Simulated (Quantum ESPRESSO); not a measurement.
## Magnetic state of two Co on Sn sites of SnO2, 3.71 Å apart from several starts

Does two Co on Sn sites of SnO2, 3.71 Å apart prefer parallel or opposed moments?

Method: PBE with U = 3.5 eV on Co d (ortho-atomic projectors); plane waves with GBRV 1.5 PBE potentials, no spin-orbit coupling, in Quantum ESPRESSO 7.5.

### Step 1. Starting point

The cell holds 18 atoms: 2 Co, 12 O and 4 Sn. Cell: a = 4.737 Å, b = 4.737 Å, c = 9.558 Å, α = 90.0°, β = 90.0°, γ = 90.0°. It derives from SnO2.

The lattice constants of the host were typed from memory of published values.

### Step 2. Start 1: ferro ++

The signs are those of the starting moments on the seeded atoms, the atoms that are given a moment.

pw.in

```
&CONTROL
  calculation = 'scf'
  prefix = 'pwscf'
  outdir = './tmp'
  pseudo_dir = './pseudo'
  disk_io = 'nowf'
/
&SYSTEM
  ibrav = 0
  celldm(1) = 8
  nat = 18
  ntyp = 3
  ecutwfc = 40
  ecutrho = 280
  nbnd = 105
  occupations = 'smearing'
  smearing = 'fd'
  degauss = 0.00367493
  nspin = 2
  starting_magnetization(1) = 0.1588
  starting_magnetization(2) = 0
  starting_magnetization(3) = 0
/
&ELECTRONS
  conv_thr = 3.6d-08
  electron_maxstep = 150
  mixing_beta = 0.3
/
ATOMIC_SPECIES
Co     58.9332 co_pbe_v1.2.uspp.F.UPF
O      15.9990 o_pbe_v1.2.uspp.F.UPF
Sn    118.7100 sn_pbe_v1.4.uspp.F.UPF
CELL_PARAMETERS alat
   1.1189540815440    0.0000000000000    0.0000000000000
   0.0000000000000    1.1189540815440    0.0000000000000
   0.0000000000000    0.0000000000000    2.2577502873966
ATOMIC_POSITIONS crystal
Co      0.0000000000    0.0000000000    0.0000000000
Co      0.5000000000    0.5000000000    0.1666666700
O       0.3070000000    0.3070000000    0.0000000000
O       0.6930000000    0.6930000000    0.0000000000
O       0.8070000000    0.1930000000    0.1666666700
O       0.1930000000    0.8070000000    0.1666666700
Sn      0.0000000000    0.0000000000    0.3333333300
Sn      0.5000000000    0.5000000000    0.5000000000
O       0.3070000000    0.3070000000    0.3333333300
O       0.6930000000    0.6930000000    0.3333333300
O       0.8070000000    0.1930000000    0.5000000000
O       0.1930000000    0.8070000000    0.5000000000
Sn      0.0000000000    0.0000000000    0.6666666700
Sn      0.5000000000    0.5000000000    0.8333333300
O       0.3070000000    0.3070000000    0.6666666700
O       0.6930000000    0.6930000000    0.6666666700
O       0.8070000000    0.1930000000    0.8333333300
O       0.1930000000    0.8070000000    0.8333333300
K_POINTS automatic
5 5 3 0 0 0
HUBBARD {ortho-atomic}
U Co-3d 3.5000
```

Launch:

```bash
$ OMP_NUM_THREADS=1 mpirun -n 4 pw.x -nk 4 -in pw.in > pw.out
```

What it wrote:

```text
Program PWSCF v.7.5 starts

     Message from routine setup:
     using ibrav=0 with symmetry is DISCOURAGED, use correct ibrav instead

     K-points division:     npool     =       4
     Subspace diagonalization in iterative solution of the eigenvalue problem:

     G-vector sticks info
     --------------------
     sticks:   dense  smooth     PW     G-vecs:    dense   smooth      PW
     Sum        1781    1009    293               114485    49409    7507

     Using Slab Decomposition

     bravais-lattice index     =            0
     lattice parameter (alat)  =       8.0000  a.u.
     unit-cell volume          =    1447.3394 (a.u.)^3
     number of atoms/cell      =           18
     number of atomic types    =            3
     number of electrons       =       162.00
     number of Kohn-Sham states=          105
     kinetic-energy cutoff     =      40.0000  Ry
     charge density cutoff     =     280.0000  Ry
     scf convergence threshold =      3.6E-08
     mixing beta               =       0.3000
     number of iterations used =            8  plain     mixing
     Exchange-correlation=  SLA  PW   PBX  PBC
                           (   1   4   3   4   0   0   0)
     Hubbard projectors: ortho-atomic
     Hubbard parameters of DFT+U (Dudarev formulation) in eV:
     U(Co-3d) =  3.5000

     Internal variables: lda_plus_u =T, lda_plus_u_kind = 0

     Internal variables: orbital_resolved =F, hub_pot_fix =F, apply_U = F

     celldm(1)=   8.000000  celldm(2)=   0.000000  celldm(3)=   0.000000
     celldm(4)=   0.000000  celldm(5)=   0.000000  celldm(6)=   0.000000

     crystal axes: (cart. coord. in units of alat)
               a(1) = (   1.118954   0.000000   0.000000 )
               a(2) = (   0.000000   1.118954   0.000000 )
               a(3) = (   0.000000   0.000000   2.257750 )

     reciprocal axes: (cart. coord. in units 2 pi/alat)
               b(1) = (  0.893692  0.000000  0.000000 )
               b(2) = (  0.000000  0.893692  0.000000 )
               b(3) = (  0.000000  0.000000  0.442919 )

     PseudoPot. # 1 for Co read from file:
     co_pbe_v1.2.uspp.F.UPF
     Pseudo is Ultrasoft + core correction, Zval = 17.0
     Generated by new atomic code, or converted to UPF format
     Using radial grid of  863 points,  6 beta functions with:
                l(1) =   0
                l(2) =   0
                l(3) =   1
                l(4) =   1
                l(5) =   2
                l(6) =   2
     Q(r) pseudized with  8 coefficients,  rinner =    1.200   1.200   1.200
                                                       1.200   1.200

     PseudoPot. # 2 for O  read from file:
     o_pbe_v1.2.uspp.F.UPF
     Pseudo is Ultrasoft + core correction, Zval =  6.0
     Generated by new atomic code, or converted to UPF format
     Using radial grid of  737 points,  5 beta functions with:
                l(1) =   0
                l(2) =   0
                l(3) =   1
                l(4) =   1
                l(5) =   2
     Q(r) pseudized with  8 coefficients,  rinner =    0.900   0.900   0.900
                                                       0.900   0.900

     PseudoPot. # 3 for Sn read from file:
     sn_pbe_v1.4.uspp.F.UPF
     Pseudo is Ultrasoft + core correction, Zval = 14.0
     Generated by new atomic code, or converted to UPF format
     Using radial grid of  891 points,  6 beta functions with:
                l(1) =   0
                l(2) =   0
                l(3) =   1
                l(4) =   1
                l(5) =   2
                l(6) =   2
     Q(r) pseudized with  8 coefficients,  rinner =    1.350   1.350   1.350
                                                       1.350   1.350

     atomic species   valence    mass     pseudopotential
     Co               17.00    58.93320     Co( 1.00)
     O                 6.00    15.99900     O ( 1.00)
     Sn               14.00   118.71000     Sn( 1.00)

     Starting magnetic structure
     atomic species   magnetization
     Co              0.159
     O               0.000
     Sn              0.000

      8 Sym. Ops. (no inversion) found ( 4 have fractional translation)

   Cartesian axes

     site n.     atom                  positions (alat units)
         1        Co     tau(   1) = (   0.0000000   0.0000000   0.0000000  )
         2        Co     tau(   2) = (   0.5594770   0.5594770   0.3762917  )
         3        O      tau(   3) = (   0.3435189   0.3435189   0.0000000  )
         4        O      tau(   4) = (   0.7754352   0.7754352   0.0000000  )
         5        O      tau(   5) = (   0.9029959   0.2159581   0.3762917  )
         6        O      tau(   6) = (   0.2159581   0.9029959   0.3762917  )
         7        Sn     tau(   7) = (   0.0000000   0.0000000   0.7525834  )
         8        Sn     tau(   8) = (   0.5594770   0.5594770   1.1288751  )
         9        O      tau(   9) = (   0.3435189   0.3435189   0.7525834  )
        10        O      tau(  10) = (   0.7754352   0.7754352   0.7525834  )
        11        O      tau(  11) = (   0.9029959   0.2159581   1.1288751  )
        12        O      tau(  12) = (   0.2159581   0.9029959   1.1288751  )
        13        Sn     tau(  13) = (   0.0000000   0.0000000   1.5051669  )
        14        Sn     tau(  14) = (   0.5594770   0.5594770   1.8814586  )
        15        O      tau(  15) = (   0.3435189   0.3435189   1.5051669  )
        16        O      tau(  16) = (   0.7754352   0.7754352   1.5051669  )
        17        O      tau(  17) = (   0.9029959   0.2159581   1.8814586  )
        18        O      tau(  18) = (   0.2159581   0.9029959   1.8814586  )

     number of k points=    12  Fermi-Dirac smearing, width (Ry)=  0.0037
                       cart. coord. in units 2pi/alat
        k(    1) = (   0.0000000   0.0000000   0.0000000), wk =   0.0133333
        k(    2) = (   0.0000000   0.0000000   0.1476396), wk =   0.0266667
        k(    3) = (   0.0000000   0.1787383   0.0000000), wk =   0.0533333
        k(    4) = (   0.0000000   0.1787383   0.1476396), wk =   0.1066667
        k(    5) = (   0.0000000   0.3574767   0.0000000), wk =   0.0533333
        [... 7 further k-points ...]

     Dense  grid:   114485 G-vectors     FFT dimensions: (  48,  48, 108)

     Smooth grid:    49409 G-vectors     FFT dimensions: (  40,  40,  90)

     Check: negative core charge=   -0.000011
     Generating pointlists ...
     new r_m :   0.1999 (alat units)  1.5993 (a.u.) for type    1
     new r_m :   0.1999 (alat units)  1.5993 (a.u.) for type    2
     new r_m :   0.1999 (alat units)  1.5993 (a.u.) for type    3

     Initial potential from superposition of free atoms

     starting charge     155.9998, renormalised to     162.0000

     STARTING HUBBARD OCCUPATIONS:

     =================== HUBBARD OCCUPATIONS ===================
     ------------------------ ATOM    1 ------------------------
     Tr[ns(  1)] (up, down, total) =   5.00000  2.00000  7.00000
     Atomic magnetic moment for atom   1 =   3.00000
     [... lines left out ...]
     ------------------------ ATOM    2 ------------------------
     Tr[ns(  2)] (up, down, total) =   5.00000  2.00000  7.00000
     Atomic magnetic moment for atom   2 =   3.00000
     [... lines left out ...]
     Number of occupied Hubbard levels =   14.0000

     Atomic wfc used for Hubbard projectors are orthogonalized

     Starting wfcs are  110 randomized atomic wfcs

     Self-consistent Calculation

     iteration #  1     ecut=    40.00 Ry     beta= 0.30
     Davidson diagonalization with overlap
     ethr =  1.00E-02,  avg # of iterations =  3.5

     =================== HUBBARD OCCUPATIONS ===================
     ------------------------ ATOM    1 ------------------------
     Tr[ns(  1)] (up, down, total) =   3.24610  0.18096  3.42706
     Atomic magnetic moment for atom   1 =   3.06514
     [... lines left out ...]
     ------------------------ ATOM    2 ------------------------
     Tr[ns(  2)] (up, down, total) =   3.24610  0.18096  3.42706
     Atomic magnetic moment for atom   2 =   3.06514
     [... lines left out ...]
     Number of occupied Hubbard levels =    6.8541

     total energy              =   -1609.09216179 Ry
     estimated scf accuracy    <      35.87573761 Ry

     total magnetization       =     6.28 Bohr mag/cell
     absolute magnetization    =     6.67 Bohr mag/cell

     iteration #  2     ecut=    40.00 Ry     beta= 0.30
     Davidson diagonalization with overlap
     ethr =  1.00E-02,  avg # of iterations =  3.0

     total energy              =   -1613.64887572 Ry
     estimated scf accuracy    <     105.62480164 Ry

     total magnetization       =     0.39 Bohr mag/cell
     absolute magnetization    =     0.66 Bohr mag/cell

     iteration #  3     ecut=    40.00 Ry     beta= 0.30
     Davidson diagonalization with overlap
     ethr =  1.00E-02,  avg # of iterations =  3.4

     total energy              =   -1619.07717024 Ry
     estimated scf accuracy    <      20.98268778 Ry

     total magnetization       =     1.89 Bohr mag/cell
     absolute magnetization    =     1.94 Bohr mag/cell

     [... further iterations left out ...]

     iteration # 16     ecut=    40.00 Ry     beta= 0.30
     Davidson diagonalization with overlap
     ethr =  1.26E-09,  avg # of iterations =  2.0

     total energy              =   -1621.07488639 Ry
     estimated scf accuracy    <       0.00000103 Ry

     total magnetization       =     6.73 Bohr mag/cell
     absolute magnetization    =     7.07 Bohr mag/cell

     iteration # 17     ecut=    40.00 Ry     beta= 0.30
     Davidson diagonalization with overlap
     ethr =  6.35E-10,  avg # of iterations =  2.0

     total energy              =   -1621.07488691 Ry
     estimated scf accuracy    <       0.00000041 Ry

     total magnetization       =     6.73 Bohr mag/cell
     absolute magnetization    =     7.07 Bohr mag/cell

     iteration # 18     ecut=    40.00 Ry     beta= 0.30
     Davidson diagonalization with overlap
     ethr =  2.51E-10,  avg # of iterations =  2.2

     total energy              =   -1621.07488726 Ry
     estimated scf accuracy    <       0.00000008 Ry

     total magnetization       =     6.73 Bohr mag/cell
     absolute magnetization    =     7.07 Bohr mag/cell

     iteration # 19     ecut=    40.00 Ry     beta= 0.30
     Davidson diagonalization with overlap
     ethr =  5.19E-11,  avg # of iterations =  1.9

     Magnetic moment per site  (integrated on atomic sphere of radius R)
     atom   1 (R=0.200)  charge= 14.2215  magn=  2.7224
     atom   2 (R=0.200)  charge= 14.2215  magn=  2.7224
     atom   3 (R=0.200)  charge=  5.4992  magn=  0.1611
     atom   4 (R=0.200)  charge=  5.4992  magn=  0.1611
     atom   5 (R=0.200)  charge=  5.4992  magn=  0.1611
     atom   6 (R=0.200)  charge=  5.4992  magn=  0.1611
     atom   7 (R=0.200)  charge=  9.6787  magn=  0.0037
     atom   8 (R=0.200)  charge=  9.6775  magn=  0.0001
     atom   9 (R=0.200)  charge=  5.5993  magn=  0.0714
     atom  10 (R=0.200)  charge=  5.5993  magn=  0.0714
     atom  11 (R=0.200)  charge=  5.6840  magn= -0.0021
     atom  12 (R=0.200)  charge=  5.6840  magn= -0.0021
     atom  13 (R=0.200)  charge=  9.6775  magn=  0.0001
     atom  14 (R=0.200)  charge=  9.6787  magn=  0.0037
     atom  15 (R=0.200)  charge=  5.6840  magn= -0.0021
     atom  16 (R=0.200)  charge=  5.6840  magn= -0.0021
     atom  17 (R=0.200)  charge=  5.5993  magn=  0.0714
     atom  18 (R=0.200)  charge=  5.5993  magn=  0.0714

     End of self-consistent calculation

     =================== HUBBARD OCCUPATIONS ===================
     ------------------------ ATOM    1 ------------------------
     Tr[ns(  1)] (up, down, total) =   4.85815  2.08077  6.93892
     Atomic magnetic moment for atom   1 =   2.77738
     [... lines left out ...]
     ------------------------ ATOM    2 ------------------------
     Tr[ns(  2)] (up, down, total) =   4.85815  2.08077  6.93892
     Atomic magnetic moment for atom   2 =   2.77738
     [... lines left out ...]
     Number of occupied Hubbard levels =   13.8778

     [... lines left out ...]
     the Fermi energy is     8.2685 ev

!    total energy              =   -1621.07488730 Ry
     estimated scf accuracy    <       0.00000003 Ry
     smearing contrib. (-TS)   =      -0.00324234 Ry
     internal energy E=F+TS    =   -1621.07164496 Ry

     The total energy is F=E-TS. E is the sum of the following terms:
     one-electron contribution =    -775.97362412 Ry
     hartree contribution      =     492.56858036 Ry
     xc contribution           =    -325.34665973 Ry
     ewald contribution        =   -1012.55529581 Ry
     Hubbard energy            =       0.23535435 Ry

     total magnetization       =     6.73 Bohr mag/cell
     absolute magnetization    =     7.07 Bohr mag/cell

     convergence has been achieved in  19 iterations

=------------------------------------------------------------------------------=
   JOB DONE.
=------------------------------------------------------------------------------=
```

Run time: 2.6 min. Hardware: 4 MPI ranks of Intel Xeon Platinum 8488C (Sapphire Rapids), shared host; peak memory 1.2 GiB.

Spin moment in the atom's sphere by atom:

```
atom  spin moment in the atom's sphere (μB)
 Co1                                   2.72
 Co2                                   2.72
  O3                                   0.16
  O4                                   0.16
  O5                                   0.16
  O6                                   0.16
 Sn7                                   0.00
 Sn8                                   0.00
  O9                                   0.07
 O10                                   0.07
 O11                                   0.00
 O12                                   0.00
Sn13                                   0.00
Sn14                                   0.00
 O15                                   0.00
 O16                                   0.00
 O17                                   0.07
 O18                                   0.07
```

Read from the output:

```
smearing term TS       : 0.04411 eV
magnetization          : 6.73 μB
absolute magnetization : 7.067 μB
final state            : ferromagnetic
```

Spin density in the ac plane at fractional y = 0.000, with atoms of Co and Sn within 0.2 Å of it.

Ten even steps from '0' (0.00 × 1e0 e/Å³) to '9' (7.53 × 1e0 e/Å³), each cell a mean:
```
52000000000003
00000000000000
00000000000000
00000000000000
00000000000000
00000000000000
00000000000000
00000000000000
00000000000000
00000000000000
00000000000000
00000000000000
00000000000000
00000000000000
00000000000000
00000000000000
00000000000000
00000000000000
00000000000000
00000000000000
00000000000000
00000000000000
10000000000001
93000000000016
```
Columns run along a (4.7 Å), rows up along c (9.6 Å). Atoms in or near the plane, at fractional coordinates: Co at (0.00, 0.00), Sn at (0.00, 0.33), Sn at (0.00, 0.67).

Valence density in the ac plane at fractional y = 0.000, with atoms of Co and Sn within 0.2 Å of it. It is the smooth field of the valence electrons, not physical close to the nuclei.

Values in e/Å³, 24 rows by 14 columns, each cell a mean:
```
24  8  1  0  0  0  0  0  0  0  0  0  3 15
 3  1  0  0  0  0  0  0  0  0  0  0  1  2
 0  0  0  0  0  0  0  0  0  0  0  0  0  0
 0  0  0  0  0  0  0  0  0  0  0  0  0  0
 0  0  0  0  0  0  0  0  0  0  0  0  0  0
 1  1  0  0  0  0  0  0  0  0  0  0  0  1
 6  3  1  0  0  0  0  0  0  0  0  0  1  4
 9  7  2  0  0  0  0  0  0  0  0  1  4  9
 9  6  1  0  0  0  0  0  0  0  0  1  3  8
 3  1  1  0  0  0  0  0  0  0  0  0  1  2
 0  0  0  0  0  0  0  0  0  0  0  0  0  0
 0  0  0  0  0  0  0  0  0  0  0  0  0  0
 0  0  0  0  0  0  0  0  0  0  0  0  0  0
 1  1  0  0  0  0  0  0  0  0  0  0  0  1
 6  3  1  0  0  0  0  0  0  0  0  0  1  4
 9  7  2  0  0  0  0  0  0  0  0  1  4  9
 9  6  1  0  0  0  0  0  0  0  0  1  3  8
 3  1  1  0  0  0  0  0  0  0  0  0  1  2
 0  0  0  0  0  0  0  0  0  0  0  0  0  0
 0  0  0  0  0  0  0  0  0  0  0  0  0  0
 0  0  0  0  0  0  0  0  0  0  0  0  0  0
 1  0  0  0  0  0  0  0  0  0  0  0  0  1
 9  3  1  0  0  0  0  0  0  0  0  0  1  5
38 13  2  0  0  0  0  0  0  0  0  0  4 23
```
Columns run along a (4.7 Å), rows up along c (9.6 Å). Atoms in or near the plane, at fractional coordinates: Co at (0.00, 0.00), Sn at (0.00, 0.33), Sn at (0.00, 0.67).

[end of part 1 of 2]

[Logs and program files are shortened in this print: banners, set-up blocks, solver, clock and traceback lines can be left out without a mark of their own.]

[Logs are printed without paths, hosts, clocks, repeated set-up lines and the standing remarks that a program may print on its own settings, such as how far it seeks lower states.]

[Hosts, paths, dates, database ids (printed as entryN), source tags and the programs' standing remarks are cut or masked in the printed files.]

[Where a cell is said to come from a database of computed structures, the database is the Materials Project.]
